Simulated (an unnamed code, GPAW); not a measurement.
# propane-1,3-diamine between two Pd chains: relaxation, then transmission at several levels, part 5 of 5

How well does propane-1,3-diamine between two Pd chains conduct once its atoms have relaxed, and how much do cheaper levels lose?

GPAW 26.7.0 and the unnamed code; unnamed-code plane waves; relaxation of the junction with the lead ends held; PAW set soft_1 (the session's first sound run).

So far, transmission at the Fermi level (one spin): step 3 (plane waves, PBE) 0.0182; step 5 (single-zeta polarised basis, PBE, GPAW) 0.0166; step 6 (minimal basis, PBE, GPAW) 0.0163; step 7 (RPBE in the dzp basis: xc = "RPBE") 0.0172; step 8 (the structure as built: geometry = "as built", PBE, GPAW) 0.0604.

**11. K-points along the lead 4, potential alignment off**

The lead's own mesh along the current sets its density and potential; where the lead is aligned to the junction's end layer, a rigid shift drops out. Without the shift, lead and junction are matched by their Fermi levels alone.

This step: GPAW LCAO, PAW setups; Landauer transmission from Green's functions with principal layers (ASE), zero bias (GPAW 26.7.0).

Contents of run.py:

```python
import json
import numpy as np
from ase import Atoms
from ase.transport.calculators import TransportCalculator
from gpaw import GPAW, FermiDirac
from gpaw.lcao.tools import get_lcao_hamiltonian
from scipy.linalg import eigh

# The junction with lead layers at both ends, along the third cell vector
device = Atoms(
    ['Pd', 'Pd', 'Pd', 'Pd', 'Pd', 'Pd', 'Pd', 'Pd', 'H', 'H', 'N', 'H', 'H', 'C', 'H', 'H', 'C', 'C', 'H', 'H', 'N', 'H', 'H', 'Pd', 'Pd', 'Pd', 'Pd', 'Pd', 'Pd', 'Pd', 'Pd'],
    positions=[
        [4.98996, 4.50000, 1.25000],
        [4.98996, 4.50000, 3.75000],
        [4.98996, 4.50000, 6.25000],
        [4.98996, 4.50000, 8.75000],
        [4.98996, 4.50000, 11.25000],
        [4.98996, 4.50000, 13.75000],
        [3.92331, 4.50172, 15.99337],
        [4.80945, 4.50079, 18.36237],
        [3.41555, 3.69093, 20.41739],
        [3.42919, 5.32667, 20.42119],
        [4.03773, 4.50365, 20.42766],
        [5.49740, 3.60747, 21.64187],
        [5.51107, 5.37059, 21.64663],
        [4.85030, 4.49400, 21.67732],
        [3.34548, 3.61832, 22.97354],
        [3.35985, 5.38679, 22.97828],
        [4.01265, 4.49719, 22.97547],
        [4.85179, 4.48699, 24.27269],
        [5.51443, 5.36207, 24.30641],
        [5.49710, 3.59893, 24.30378],
        [4.04049, 4.49322, 25.52313],
        [3.43247, 5.31658, 25.53281],
        [3.41784, 3.68086, 25.53155],
        [4.81330, 4.48708, 27.58769],
        [3.92014, 4.51025, 29.95368],
        [4.98996, 4.50000, 32.19520],
        [4.98996, 4.50000, 34.69520],
        [4.98996, 4.50000, 37.19520],
        [4.98996, 4.50000, 39.69520],
        [4.98996, 4.50000, 42.19520],
        [4.98996, 4.50000, 44.69520]],
    cell=[[9.97992, 0.0, 0.0], [0.0, 9.0, 0.0], [0.0, 0.0, 45.9452]],
    pbc=True)

# One principal layer of the lead: the first 5 atoms of the device
lead = Atoms(
    ['Pd', 'Pd', 'Pd', 'Pd', 'Pd'],
    positions=[
        [4.98996, 4.50000, 1.25000],
        [4.98996, 4.50000, 3.75000],
        [4.98996, 4.50000, 6.25000],
        [4.98996, 4.50000, 8.75000],
        [4.98996, 4.50000, 11.25000]],
    cell=[[9.97992, 0.0, 0.0], [0.0, 9.0, 0.0], [0.0, 0.0, 12.5]],
    pbc=True)

settings = dict(mode='lcao', basis='dzp', xc='PBE', h=0.18,
                occupations=FermiDirac(0.1), maxiter=250,
                mixer=dict(beta=0.1, nmaxold=8, weight=100.0),
                convergence=dict(density=0.0001))
energies = np.arange(-2, 2 + 1e-9, 0.025)
eta = 0.0001
n1, n2 = 1, 1
# k and -k transmit alike, so half of the mesh across the current serves
mesh = [(i, j) for i in range(n1) for j in range(n2) if (i, j) <= (-i % n1, -j % n2)]
weights = np.array([1 if (i, j) == (-i % n1, -j % n2) else 2 for i, j in mesh]) / (n1 * n2)


def ground_state(atoms, size, txt):
    atoms.calc = GPAW(kpts={'size': size, 'gamma': True}, symmetry={'tolerance': 1e-3}, txt=txt, **settings)
    atoms.get_potential_energy()
    return atoms.calc.get_fermi_level()


def blocks(atoms, fermi, points, nz, cells):
    """H - E_F S and S between cell 0 and the cells above it, at each point across the current."""
    kz = np.arange(nz) / nz
    calc = atoms.calc.fixed_density(kpts=[(*k, z) for k in points for z in kz], symmetry='off', txt=None)
    H, S = get_lcao_hamiltonian(calc)
    H = (H - fermi * S).reshape(len(H), len(points), nz, *S.shape[1:])
    S = S.reshape(H.shape[1:])
    phases = [np.exp(-2j * np.pi * kz * R) / nz for R in cells]
    return [(np.einsum('skzij,z->ksij', H, p), np.einsum('kzij,z->kij', S, p)) for p in phases]


def pair(a, b):
    return np.block([[a, b], [b.T.conj(), a]])


def count_channels(h, s, cells, nk=240):
    """Half the number of times that the lead's bands cross each energy, unfolded to its shortest repeat."""
    b = len(h) // cells
    bands = []
    for k in (np.arange(nk + 1) + 0.5) / nk:
        hk, sk = h[:b, :b].copy(), s[:b, :b].copy()
        for R in range(1, cells):
            phase, block = np.exp(2j * np.pi * k * R), slice(R * b, (R + 1) * b)
            hk += h[:b, block] * phase + (h[:b, block] * phase).T.conj()
            sk += s[:b, block] * phase + (s[:b, block] * phase).T.conj()
        w, u = eigh(sk)
        x = u[:, w > 1e-5] / w[w > 1e-5]**0.5  # drop near-dependent combinations
        bands.append(np.r_[eigh(x.T.conj() @ hk @ x, eigvals_only=True), [1e9] * (w <= 1e-5).sum()])
    below = np.array(bands)[:, :, None] < energies
    return (below[1:] != below[:-1]).sum((0, 1)) / 2


fermi_lead = ground_state(lead, (1, 1, 4), 'lead.txt')
fermi_device = ground_state(device, (1, 1, 2), 'device.txt')
T, channels, eigen, tail, misfit, shifts = [], [], [], 0.0, 0.0, []
for first in range(0, len(mesh), 115):
    points = [(i / n1, j / n2) for i, j in mesh[first:first + 115]]
    (H0k, S0k), (H1k, S1k), (H2k, _) = blocks(lead, fermi_lead, points, 5, range(3))
    [(Hk, Sk)] = blocks(device, fermi_device, points, 2, [0])
    tail = max(tail, abs(H2k).max())
    for H0, S0, H1, S1, H, S in zip(H0k, S0k, H1k, S1k, Hk, Sk):
        n = len(S0)
        # Lead and device are aligned by their Fermi levels alone
        shift = 0.0
        shifts.append(shift)
        misfit = max(misfit, abs(H[:, :n, :n] - H0 - shift * S0).max())
        Tk, Ck, Ek = [], [], []
        for s in range(len(H)):
            t = s % len(H0)  # a lead without moments serves both spins
            h1, s1 = pair(H0[t] + shift * S0, H1[t] + shift * S1), pair(S0, S1)
            leads = dict(h1=h1, s1=s1, energies=energies, eta=eta, eta1=eta, eta2=eta)
            calc = TransportCalculator(h=H[s], s=S, eigenchannels=3, **leads)
            Tk.append(calc.get_transmission())
            Ek.append(np.sort(calc.eigenchannels_ne, axis=0)[::-1])
            Ck.append(count_channels(h1, s1, 10))
        T.append(Tk)
        channels.append(Ck)
        eigen.append(Ek)
T, channels = np.array(T), np.array(channels)
mean, open_channels = np.einsum('kse,k->se', T, weights), np.einsum('kse,k->se', channels, weights)

print(f'basis functions: device {len(S)}, principal layer {n}')
print(f'Fermi level: lead {fermi_lead:.4f} eV, device {fermi_device:.4f} eV; lead shifted by {np.mean(shifts):.4f} eV')
print(f'largest coupling past the next layer {tail:.2e} eV, largest misfit of the first layer {misfit:.3f} eV')
print('  E-E_F (eV)   ' + 'T (one spin)  channels')
for e, t, c in zip(energies, mean.T, open_channels.T):
    print(f'{e:10.3f}  ', *[f'{x:11.4e}' for x in t], *[f'{x:9.4f}' for x in c])

kT = 8.617333e-5 * 300
fine = np.linspace(energies[0], energies[-1], 4001)
both = np.exp(np.interp(fine, energies, np.log(np.maximum(mean.sum(0) * 2 / len(mean), 1e-30))))
fermi = lambda mu: 1 / (1 + np.exp(np.clip((fine - mu) / kT, -200, 200)))
slope = fermi(0) * (1 - fermi(0)) / kT
G = np.trapezoid(both * slope, fine) / 2
seebeck = -np.trapezoid(both * slope * fine, fine) / (2 * G * 300) * 1e6
print(f'conductance at 300 K: {G:.5g} G0 a cell; thermopower {seebeck:.4g} uV/K')
bias = [0.1, 0.2, 0.5, 1.0, 1.5, 2.0]
current = [38.74 * np.trapezoid(both * (fermi(V / 2) - fermi(-V / 2)), fine) for V in bias]
for V, I in zip(bias, current):
    print(f'current from the zero-bias T(E) at {V} V: {I:.5g} uA')
zero = abs(energies).argmin()
json.dump(dict(energies=energies.tolist(), T=mean.tolist(), channels=open_channels.tolist(), G=G, seebeck=seebeck,
               bias=bias, current=current, tail=tail, misfit=misfit, shift=np.mean(shifts), n_device=len(S), n_lead=n,
               fermi=[fermi_lead, fermi_device], energy=device.get_potential_energy(),
               moments=device.get_magnetic_moments().tolist(), mesh=mesh, weights=weights.tolist(),
               T_k=T[:, :, zero].tolist(), eigen=np.array(eigen[0]).tolist()), open('result.json', 'w'))
```

The run is started by

```console
$ OMP_NUM_THREADS=1 OPENBLAS_NUM_THREADS=1 python run.py
```

The program printed:

```text
basis functions: device 547, principal layer 135
Fermi level: lead -4.1167 eV, device -3.6247 eV; lead shifted by 0.0000 eV
largest coupling past the next layer 1.07e-04 eV, largest misfit of the first layer 0.073 eV
  E-E_F (eV)   T (one spin)  [channel counts left out]
    -2.000    1.6832e-03
    -1.975    1.7129e-03
    -1.950    1.7500e-03
    -1.925    1.7964e-03
    -1.900    1.8495e-03
    -1.875    1.9203e-03
    -1.850    2.0033e-03
    -1.825    2.1022e-03
    -1.800    2.2198e-03
    -1.775    2.3590e-03
    -1.750    2.5236e-03
    -1.725    2.7181e-03
    -1.700    2.9482e-03
    -1.675    3.2208e-03
    -1.650    3.5447e-03
    -1.625    3.9310e-03
[...]
1.825    7.2425e-03
     1.850    7.5377e-03
     1.875    7.8886e-03
     1.900    8.3074e-03
     1.925    8.8098e-03
     1.950    9.4161e-03
     1.975    1.0153e-02
     2.000    1.1057e-02
conductance at 300 K: 0.01827 G0 a cell; thermopower -15.37 uV/K
current from the zero-bias T(E) at 0.1 V: 0.14302 uA
current from the zero-bias T(E) at 0.2 V: 0.29452 uA
current from the zero-bias T(E) at 0.5 V: 0.83506 uA
current from the zero-bias T(E) at 1.0 V: 1.9624 uA
current from the zero-bias T(E) at 1.5 V: 2.7828 uA
current from the zero-bias T(E) at 2.0 V: 3.1189 uA
```

The run finished with changed settings (lead_nz = 4 and align = false); it serves as a test.

Side by side:

```
                                           quantity  this run   sound run  difference
                                   conductance (G₀)  0.018270    0.018246      2.5e-5
largest coupling past the next principal layer (eV)  1.071e-4    1.071e-4      7.5e-9
   largest misfit of the first principal layer (eV)  0.073423    0.071079     0.00234
                    shift that aligns the lead (eV)         0  -0.0010838     0.00108
         transmission at the Fermi level (one spin)  0.017799    0.017777      2.2e-5
```

**12. Summary of results**

```json
{"conductance": "0.0182 G₀", "transmission at the Fermi level, mean of the spins": "0.0178", "open channels of the lead there": "4"}
```

What this shows: In the dzp basis the junction conducts 0.0182 G₀ at 300 K, with T = 0.0178 a spin at the Fermi level; the sz basis reaches that conductance within 10 %. Relaxation moved atoms by up to 1.1 Å and took the conductance from 0.0610 to 0.0182 G₀, as a ratio a larger change than the step from dzp to the minimal basis. Plane waves (PBE) give T = 0.0182 there. The scatterer reflects about 100 % of the incoming channels at the Fermi level. Measured against the first run (pw-pbe), the nearest curve is that of dzp-RPBE (r.m.s. 0.0095) and the farthest that of asbuilt (0.023). Wall time: 248 s (pw-pbe), on a shared host; the plane-wave run used 4 threads. The leads kept an estimated spacing and the cell its length, so the junction may be under some tension or compression. The run had no spin polarisation, so a magnetic state, which chains and small molecules with open shells often have, wasn't tested. Semilocal functionals put molecular levels too near the Fermi level, so such conductances usually come out too high, and chain electrodes have a sharper density of states than real ones. An evenly spaced straight chain is an idealisation: free chains tend to dimerise, zigzag or, where a band edge lies near the Fermi level, turn magnetic. The currents use the zero-bias T(E) throughout, which holds only while the bias is small against the distance to the nearest feature. The thermopower isn't quoted: it samples T(E) farther from the Fermi level than the conductance does, and the energy grid wasn't tested for it.

[Logs are printed without paths, hosts, clocks, repeated set-up lines and the standing remarks that a program may print on its own settings, such as how far it seeks lower states.]

[Hosts, paths, dates, database ids (printed as entryN), source tags and the programs' standing remarks are cut or masked in the printed files.]
